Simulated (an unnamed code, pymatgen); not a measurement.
# Sr2SnS2O2: how the pattern answers strain component yz (engineering shear)

Space group I4/mmm (no. 139), a = 5.1760 Å, c = 12.0645 Å.

| site | atom | x | y | z |
| --- | --- | --- | --- | --- |
| 2a | Sn | 0 | 0 | 0 |
| 4e | Sr | 1/2 | 1/2 | 0.1484 |
| 4c | S | 0 | 1/2 | 0 |
| 4e | O | 1/2 | 1/2 | 0.3344 |

A made-up structure: cell and coordinates come from a PBE relaxation of a made-up starting structure.

The pattern is calculated, not measured: kinematic powder X-ray diffraction, neutral independent atoms without anomalous dispersion, Lorentz-polarisation factor of an unpolarised beam without monochromator (pymatgen; isotropic B of 0.72 Å² (Sn), 0.68 Å² (Sr), 0.92 Å² (S) and 0.92 Å² (O)). The library's third form-factor coefficient of Sn was corrected from 2.118 to 2.78.

Radiation: X-rays of λ = 0.8266 Å; lines of intensity 1 or more. The frame has x along a, y in the ab plane and z along c*. The series: strain component yz (engineering shear), fractional coordinates held.

Lines within 0.002° are merged and each list is scaled to its strongest, cut at its first lines and, in the strained lists, at 1. Unstrained pattern:

```csv
2θ (°),d (Å),I,hkl
7.857,6.0322,27.7,002
9.969,4.7567,4.4,101
12.968,3.6600,78.1,110
14.956,3.1756,100.0,103
18.379,2.5880,72.2,200
20.015,2.3784,9.9,202
20.456,2.3276,8.2,114
20.950,2.2733,1.1,211
21.787,2.1869,11.7,105
23.723,2.0107,13.5,006
23.778,2.0062,57.8,213
26.105,1.8300,24.9,220
27.127,1.7623,14.7,116
27.303,1.7512,3.8,222
28.650,1.6704,9.8,215
29.252,1.6368,16.1,310
30.175,1.5878,24.6,206
30.219,1.5856,14.0,303
31.812,1.5081,2.4,008
33.392,1.4386,3.2,314
34.254,1.4035,2.6,305
34.485,1.3943,1.8,118
```

Strain -0.003: cell a = 5.1760 Å, b = 5.1760 Å, c = 12.0645 Å, α = 90.17°, β = 90.00°, γ = 90.00°; space group C2/m.

| 2θ (°) | I | hkl |
| --- | --- | --- |
| 7.857 | 35.5 | 002 |
| 9.958 | 1.4 | 0 1 -1 |
| 9.969 | 2.8 | 101 |
| 9.980 | 1.4 | 011 |
| 12.968 | 100.0 | 110 |
| 14.934 | 32.1 | 0 1 -3 |
| 14.956 | 64.0 | 103 |
| 14.978 | 31.9 | 013 |
| 18.379 | 92.4 | 200, 020 |
| 19.993 | 3.2 | 0 2 -2 |
| 20.015 | 6.3 | 202 |
| 20.037 | 3.2 | 022 |
| 20.434 | 5.3 | 1 1 -4 |
| 20.477 | 5.2 | 114 |
| 21.762 | 3.8 | 0 1 -5 |
| 21.787 | 7.5 | 105 |
| 21.813 | 3.7 | 015 |
| 23.723 | 17.3 | 006 |
| 23.750 | 18.6 | 1 2 -3 |
| 23.764 | 18.5 | 2 1 -3 |
| 23.792 | 18.5 | 213 |
| 23.806 | 18.4 | 123 |
| 26.106 | 31.9 | 220 |
| 27.102 | 9.4 | 1 1 -6 |
| 27.152 | 9.4 | 116 |
| 27.286 | 2.4 | 2 2 -2 |

Strain -0.015: cell a = 5.1760 Å, b = 5.1761 Å, c = 12.0648 Å, α = 90.86°, β = 90.00°, γ = 90.00°; space group C2/m.

```csv
2θ (°),I,hkl
7.858,35.5,002
9.916,1.4,0 1 -1
9.969,2.8,101
10.024,1.4,011
12.968,100.0,110
14.848,32.6,0 1 -3
14.957,64.0,103
15.066,31.4,013
18.379,92.4,"200, 020"
19.906,3.2,0 2 -2
20.015,6.3,202
20.126,3.1,022
20.349,5.3,1 1 -4
20.565,5.2,114
21.662,3.8,0 1 -5
21.789,7.5,105
21.915,3.7,015
23.639,18.8,1 2 -3
23.708,18.6,2 1 -3
23.725,17.3,006
23.848,18.3,213
23.919,18.2,123
26.107,31.9,220
27.005,9.5,1 1 -6
27.222,2.5,2 2 -2
27.253,9.3,116
```

At strain -0.015, 103 at 14.956° splits into 14.848° (0 1 -3), 14.957° (103) and 15.066° (013); 110 at 12.968° hardly moves; 200 at 18.379° hardly moves; 213 at 23.778° splits into 23.639° (1 2 -3), 23.708° (2 1 -3), 23.848° (213) and 23.919° (123). The symmetry falls from I4/mmm to C2/m. A line shifts by Δ(2θ) = −2 tan θ Δd/d, more at high angle for equal Δd/d.

**Question.** Another member of the series gives these lines. What strain (same component and sign)?

| 2θ (°) | I |
| --- | --- |
| 7.858 | 35.5 |
| 9.940 | 1.4 |
| 9.969 | 2.8 |
| 9.998 | 1.4 |
| 12.968 | 100.0 |
| 14.898 | 32.3 |
| 14.956 | 64.0 |
| 15.015 | 31.7 |
| 18.379 | 92.4 |
| 19.957 | 3.2 |
| 20.015 | 6.3 |
| 20.074 | 3.1 |
| 20.399 | 5.3 |
| 20.514 | 5.2 |
| 21.720 | 3.8 |
| 21.788 | 7.5 |
| 21.855 | 3.7 |
| 23.703 | 18.7 |

The line 1 2 -3 stands at 23.750° for -0.003 and 23.639° for -0.015. Here it is at 23.703°, which interpolates to -0.0081. Strain -0.008; cell a = 5.1760 Å, b = 5.1760 Å, c = 12.0645 Å, α = 90.46°, β = 90.00°, γ = 90.00°.

Measured cost of this study's runs, whether or not they are used above (Sr2SnS2O2), all on 4 threads of Arm Neoverse V1, shared host:

| program | run | level | atoms | k-mesh | cutoff | runs | wall time |
| --- | --- | --- | --- | --- | --- | --- | --- |
| pymatgen | X-ray powder pattern | – | – | – | – | 4 | 1.5 to 1.6 s each |
| unnamed code | cell relaxation | PBE | 7 | 9×9×9 | 420 eV | 1 | 78 s |

[Logs are printed without paths, hosts, clocks, repeated set-up lines and the standing remarks that a program may print on its own settings, such as how far it seeks lower states.]

[A formula made up here can match a known compound.]
